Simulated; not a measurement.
# Photoemission of amorphous ZrO2, part 4 of 7

How wide do site differences make the core lines of amorphous ZrO2?

DFT, PBEsol, plane-wave PAW, default files, scalar-relativistic.

So far. Step 4 (Dynamics at 1925 K): Beyond half the shortest lattice vector, 4.1 Å, g(r) counts periodic images.

## (5) Dynamics at 300 K

A short run with the thermostat set to 300 K, starting from rest and too brief to equilibrate, lets it settle further; the cutoff and mesh are cut down, since only a plausible structure is wanted.

File input.yaml:

```yaml
crystal:
  lattice:
    - [8.1976756588, 0.0, 0.0]
    - [0.0, 8.1976756588, 0.0]
    - [0.0, 0.0, 8.1976756588]
  atoms:
    - { symbol: Zr, position: [0.3594045847, 0.2976743359, 0.5340309585] }
    - { symbol: Zr, position: [0.3383324689, 0.8613062643, 0.5642102476] }
    - { symbol: Zr, position: [1.0415281703, 0.3841852404, 0.9426537487] }
    - { symbol: Zr, position: [0.623701292, 0.9128766632, 0.8814079325] }
    - { symbol: Zr, position: [0.8743131733, 0.7163186852, 0.6027121374] }
    - { symbol: Zr, position: [0.6422151408, 0.9327617459, 0.2989151137] }
    - { symbol: Zr, position: [0.4768626104, 0.4957072481, 0.8111961227] }
    - { symbol: Zr, position: [0.7184594687, 0.4273744846, 0.3470311183] }
    - { symbol: Zr, position: [0.3688857934, 0.1112670724, 0.9625261622] }
    - { symbol: Zr, position: [0.7986276684, 0.1903800512, 0.6030016716] }
    - { symbol: Zr, position: [0.0767389234, 0.9094267179, -0.1489071097] }
    - { symbol: Zr, position: [0.3471271485, 0.553710888, 0.1745297787] }
    - { symbol: Zr, position: [0.949095157, 0.684408047, 0.1507547206] }
    - { symbol: Zr, position: [0.0299104905, 0.093239768, 0.2890333461] }
    - { symbol: O, position: [0.1226635947, 0.7923495686, 0.6181266421] }
    - { symbol: O, position: [0.4770958787, 0.3340582306, 1.0186193569] }
    - { symbol: O, position: [0.1322562514, 0.6235587401, 0.2841804554] }
    - { symbol: O, position: [0.7853821201, -0.1215791299, 0.0864878345] }
    - { symbol: O, position: [0.2447167892, 0.5071680118, 0.9586742087] }
    - { symbol: O, position: [0.5705886184, 0.3448229594, 0.6319005637] }
    - { symbol: O, position: [0.0661752597, 0.1731224473, 1.0578319826] }
    - { symbol: O, position: [1.1303196201, -0.1194757535, 0.0715059028] }
    - { symbol: O, position: [0.531110168, 0.0172827821, 0.110295777] }
    - { symbol: O, position: [0.3407539254, 0.9124803519, 0.8046296651] }
    - { symbol: O, position: [0.7311608509, 0.1746003579, 0.3414464717] }
    - { symbol: O, position: [0.8648196438, 0.9416397837, 0.748165284] }
    - { symbol: O, position: [0.3429680097, 0.5286213911, 0.5859050664] }
    - { symbol: O, position: [0.8553017223, 0.4879993824, 0.5236393562] }
    - { symbol: O, position: [0.519404424, 1.0570001726, 0.5161252609] }
    - { symbol: O, position: [0.200930217, 0.2149960472, 0.7679645215] }
    - { symbol: O, position: [0.7359822266, 0.6760126188, 0.3070143152] }
    - { symbol: O, position: [0.4929316766, 0.6440584639, 1.0185110945] }
    - { symbol: O, position: [-0.118018342, 0.9106221555, 0.4054457374] }
    - { symbol: O, position: [-0.1175184168, 0.2898817441, 0.7894947279] }
    - { symbol: O, position: [1.0072402694, 0.226709618, 0.4900657379] }
    - { symbol: O, position: [0.4388594368, 0.7897194048, 0.3567240473] }
    - { symbol: O, position: [0.2535173118, 0.0480865376, 0.403994504] }
    - { symbol: O, position: [0.5818529658, 0.1178168405, 0.8045907237] }
    - { symbol: O, position: [0.4698708788, 0.4159852768, 0.3391015655] }
    - { symbol: O, position: [0.9463127716, 0.6560956909, -0.0841647097] }
    - { symbol: O, position: [0.9361246075, 0.4112124667, 0.1749265378] }
    - { symbol: O, position: [0.61293706, 0.7342394775, 0.6924089558] }
kpoints:
  mp_grid: { grid: [1, 1, 1] }
scf:
  occupations: { method: fermi_dirac, width: 0.1 }
  n_extra_bands: 27
hamiltonian:
  xc: pbesol
  pseudopotentials: { kind: paw }
output:
  forces: true
basis:
  ecutwfc: 320
md:
  timestep: 1.5
  n_steps: 80
  ensemble: nvt_langevin
  temperature: 300
  seed: 2
```

Run with:

```bash
$ dft run input.yaml --threads 8 --pin off --max-ram 40960MiB --backend cuda --events-out ev --progress --plain --runs-dir out
```

Numbers of over 12 decimals in the logs are rounded to 6 here.

The program printed:

```text
[...]
Crystal: 42 atoms, lattice volume = 550.899 Å³
Basis set: ecut = 320 eV, 7123 PW (Γ), exchange–correlation on 96×96×96 points (8 copies of the dense FFT grid, shifted against one another)
Bands: 195, of which v1, the nominal top of the filled ones, is band 168 counted from 1 (167 counted from 0)
Symmetry: 1 space group operations
k-points: 1
[...]
SCF iter   1: F=—  HF=-73549.997967 eV  |F-HF|=—  |Δ(HF+E_count)|=         —  Δρ=2.55e-2  dr2=2.26e0  ethr=1.77e-3  ⟨swp⟩=5.0  Hψ=736  notcnv=0
[...]
SCF iter   2: F=—  HF=-73549.569358 eV  |F-HF|=—  |Δ(HF+E_count)|=   4.29e-1  Δρ=8.67e-3  dr2=3.65e-1  ethr=6.73e-4  ⟨swp⟩=2.0  Hψ=360  notcnv=0  defer=4
[...]
SCF iter  11: F=-73549.532672 eV  HF=-73549.532672 eV  |F-HF|=8.73e-10  |Δ(HF+E_count)|=   8.13e-8  Δρ=2.40e-6  dr2=3.54e-8  ethr=1.25e-11  ⟨swp⟩=4.0  Hψ=618  notcnv=0
SCF 1 converged in 11 iterations: F = -73549.532672 eV  dr2 = 3.54e-8
[...]
md step     0: t =     0.00 fs  T =     0.0 K  F+E_penalty+E_count = -73549.53267209 eV  E_kin = 0.000000 eV  (11 SCF iters)
[...]
SCF 2 converged in 7 iterations: F = -73549.643291 eV  dr2 = 9.32e-9
md step     1: t =     1.50 fs  T =    30.4 K  F+E_penalty+E_count = -73549.64329079 eV  E_kin = 0.165195 eV  (7 SCF iters)
[...]
SCF 5 converged in 9 iterations: F = -73551.095347 eV  dr2 = 7.25e-9
[...]
md step     6: t =     9.00 fs  T =   535.2 K  F+E_penalty+E_count = -73552.40194773 eV  E_kin = 2.905710 eV  (6 SCF iters)
[... from here on, the SCF cycles and remarks between the steps are left out ...]
md step    11: t =    16.50 fs  T =   886.6 K  F+E_penalty+E_count = -73554.52951196 eV  E_kin = 4.813092 eV  (7 SCF iters)
md step    16: t =    24.00 fs  T =   962.6 K  F+E_penalty+E_count = -73555.17024745 eV  E_kin = 5.225844 eV  (6 SCF iters)
md step    21: t =    31.50 fs  T =   971.0 K  F+E_penalty+E_count = -73555.61595474 eV  E_kin = 5.271341 eV  (6 SCF iters)
md step    26: t =    39.00 fs  T =   930.0 K  F+E_penalty+E_count = -73555.58968024 eV  E_kin = 5.049007 eV  (6 SCF iters)
md step    31: t =    46.50 fs  T =   810.7 K  F+E_penalty+E_count = -73555.38900537 eV  E_kin = 4.401194 eV  (6 SCF iters)
md step    36: t =    54.00 fs  T =   742.2 K  F+E_penalty+E_count = -73555.33103859 eV  E_kin = 4.029562 eV  (6 SCF iters)
md step    39: t =    58.50 fs  T =   672.4 K  F+E_penalty+E_count = -73555.25110530 eV  E_kin = 3.650434 eV  (6 SCF iters)
md step    40: t =    60.00 fs  T =   662.7 K  F+E_penalty+E_count = -73555.25852280 eV  E_kin = 3.597632 eV  (9 SCF iters)
md step    41: t =    61.50 fs  T =   654.6 K  F+E_penalty+E_count = -73555.28992171 eV  E_kin = 3.553513 eV  (6 SCF iters)
md step    42: t =    63.00 fs  T =   642.6 K  F+E_penalty+E_count = -73555.33374913 eV  E_kin = 3.488814 eV  (6 SCF iters)
md step    43: t =    64.50 fs  T =   629.7 K  F+E_penalty+E_count = -73555.38012788 eV  E_kin = 3.418474 eV  (6 SCF iters)
md step    44: t =    66.00 fs  T =   614.2 K  F+E_penalty+E_count = -73555.42235235 eV  E_kin = 3.334463 eV  (6 SCF iters)
md step    45: t =    67.50 fs  T =   588.4 K  F+E_penalty+E_count = -73555.45869641 eV  E_kin = 3.194627 eV  (6 SCF iters)
md step    46: t =    69.00 fs  T =   592.2 K  F+E_penalty+E_count = -73555.50050476 eV  E_kin = 3.215018 eV  (6 SCF iters)
md step    47: t =    70.50 fs  T =   594.0 K  F+E_penalty+E_count = -73555.54061739 eV  E_kin = 3.224944 eV  (6 SCF iters)
md step    48: t =    72.00 fs  T =   575.3 K  F+E_penalty+E_count = -73555.57573563 eV  E_kin = 3.123031 eV  (6 SCF iters)
md step    49: t =    73.50 fs  T =   557.2 K  F+E_penalty+E_count = -73555.61464430 eV  E_kin = 3.024786 eV  (6 SCF iters)
md step    50: t =    75.00 fs  T =   562.4 K  F+E_penalty+E_count = -73555.66193878 eV  E_kin = 3.053358 eV  (9 SCF iters)
md step    51: t =    76.50 fs  T =   566.3 K  F+E_penalty+E_count = -73555.72165431 eV  E_kin = 3.074208 eV  (6 SCF iters)
md step    52: t =    78.00 fs  T =   586.0 K  F+E_penalty+E_count = -73555.80042757 eV  E_kin = 3.181510 eV  (6 SCF iters)
md step    53: t =    79.50 fs  T =   592.9 K  F+E_penalty+E_count = -73555.89211853 eV  E_kin = 3.218551 eV  (6 SCF iters)
md step    54: t =    81.00 fs  T =   588.5 K  F+E_penalty+E_count = -73555.98887259 eV  E_kin = 3.195175 eV  (6 SCF iters)
md step    55: t =    82.50 fs  T =   583.6 K  F+E_penalty+E_count = -73556.09180897 eV  E_kin = 3.168209 eV  (6 SCF iters)
md step    56: t =    84.00 fs  T =   584.8 K  F+E_penalty+E_count = -73556.19763300 eV  E_kin = 3.174658 eV  (6 SCF iters)
md step    57: t =    85.50 fs  T =   602.5 K  F+E_penalty+E_count = -73556.30028171 eV  E_kin = 3.271049 eV  (6 SCF iters)
md step    58: t =    87.00 fs  T =   595.2 K  F+E_penalty+E_count = -73556.38704750 eV  E_kin = 3.231441 eV  (6 SCF iters)
[...]
SCF iter   1: F=—  HF=-73556.458096 eV  |F-HF|=—  |Δ(HF+E_count)|=         —  Δρ=1.92e-4  dr2=1.55e-4  ethr=4.12e-7  ⟨swp⟩=4.0  Hψ=541  notcnv=0  defer=6
[...]
SCF iter   7: F=-73556.458202 eV  HF=-73556.458202 eV  |F-HF|=4.66e-10  |Δ(HF+E_count)|=   3.46e-9  Δρ=8.13e-7  dr2=4.33e-9  ethr=1.25e-11  ⟨swp⟩=4.0  Hψ=506  notcnv=0
SCF 60 converged in 7 iterations: F = -73556.458202 eV  dr2 = 4.33e-9
md step    59: t =    88.50 fs  T =   570.4 K  F+E_penalty+E_count = -73556.45820164 eV  E_kin = 3.096718 eV  (7 SCF iters)
[...]
SCF iter   1: F=—  HF=-73556.527339 eV  |F-HF|=—  |Δ(HF+E_count)|=         —  Δρ=2.04e-3  dr2=1.67e-2  ethr=5.03e-6  ⟨swp⟩=1.0  Hψ=703  notcnv=0
[...]
SCF iter   2: F=—  HF=-73556.524899 eV  |F-HF|=—  |Δ(HF+E_count)|=   2.44e-3  Δρ=1.01e-3  dr2=3.56e-3  ethr=4.96e-6  ⟨swp⟩=2.0  Hψ=254  notcnv=0
[...]
SCF iter   6: F=—  HF=-73556.523914 eV  |F-HF|=—  |Δ(HF+E_count)|=   7.16e-4  Δρ=2.25e-5  dr2=2.48e-6  ethr=5.00e-9  ⟨swp⟩=2.0  Hψ=287  notcnv=0
```

Wall time 14 s (1 × NVIDIA GB200 with 8 threads of Arm Neoverse V2, shared host); peak memory 1 GiB; 27 s of CPU time.

Rows from the run:

```
time (fs)  T (K)  potential (meV/atom)
      0.0      0                   0.0
      9.0    535                 -68.3
     15.0    872                -113.0
     24.0    963                -134.2
     33.0    987                -145.9
     39.0    930                -144.2
     48.0    811                -139.5
     57.0    706                -136.5
     63.0    643                -138.1
     72.0    575                -143.9
     81.0    589                -153.7
     87.0    595                -163.2
     96.0    516                -171.2
    105.0    483                -178.1
    111.0    551                -186.5
    120.0    505                -187.9
```

Mean square displacement at the end: Zr 0.079 Å², O 0.15 Å².

The pair distribution g(r) has structure finer than the step of the table below, so its rows give means over 0.25 Å, whole bins alone (the curve runs from 0.0359 to 5.70 Å). Peaks (Å: height): O–O 2.690: 2.83, 2.977: 2.35, 4.268: 1.31, 5.129: 1.25; O–Zr 2.044: 6.90, 4.483: 1.76; Zr–Zr 3.120: 1.84, 3.264: 2.63, 3.479: 3.99, 3.766: 2.20, 3.909: 2.19, 4.124: 1.97, 5.631: 1.13.

From the last frames. Table of pair distribution g(r) by r; means over each step:

```
r (Å)     O–O   O–Zr  Zr–Zr
 1.50       0      0      0
 1.75       0  0.265      0
 2.00       0   4.31      0
 2.25  0.0899   2.67      0
 2.50    1.16  0.672      0
 2.75    2.47  0.624      0
 3.00    1.68  0.373  0.528
 3.25    1.16  0.377   1.75
 3.50   0.929  0.499   2.79
 3.75   0.735  0.608   1.48
 4.00   0.852   1.16   1.48
 4.25    1.00   1.26  0.965
 4.50   0.735   1.36  0.655
 4.75   0.797   1.35  0.609
 5.00   0.995   1.24  0.799
 5.25    1.16   1.05  0.731
 5.50    1.11  0.936  0.699
```

Beyond half the shortest lattice vector, 4.1 Å, g(r) counts periodic images.

Numbers from this step:

* free energy: -73557.4240 eV
* Fermi energy: 10.46 eV
* gap by band count: 3.253 eV

(Part 4 of 7 ends here.)

[Logs are printed without paths, hosts, clocks, repeated set-up lines and the standing remarks that a program may print on its own settings, such as how far it seeks lower states.]

[Hosts, paths, dates, database ids (printed as entryN), source tags and the programs' standing remarks are cut or masked in the printed files.]

[Maps of the electrostatic potential energy from the program leave out the sawtooth potential of an applied field or a dipole correction, so their vacuum need not be flat; work functions include it.]
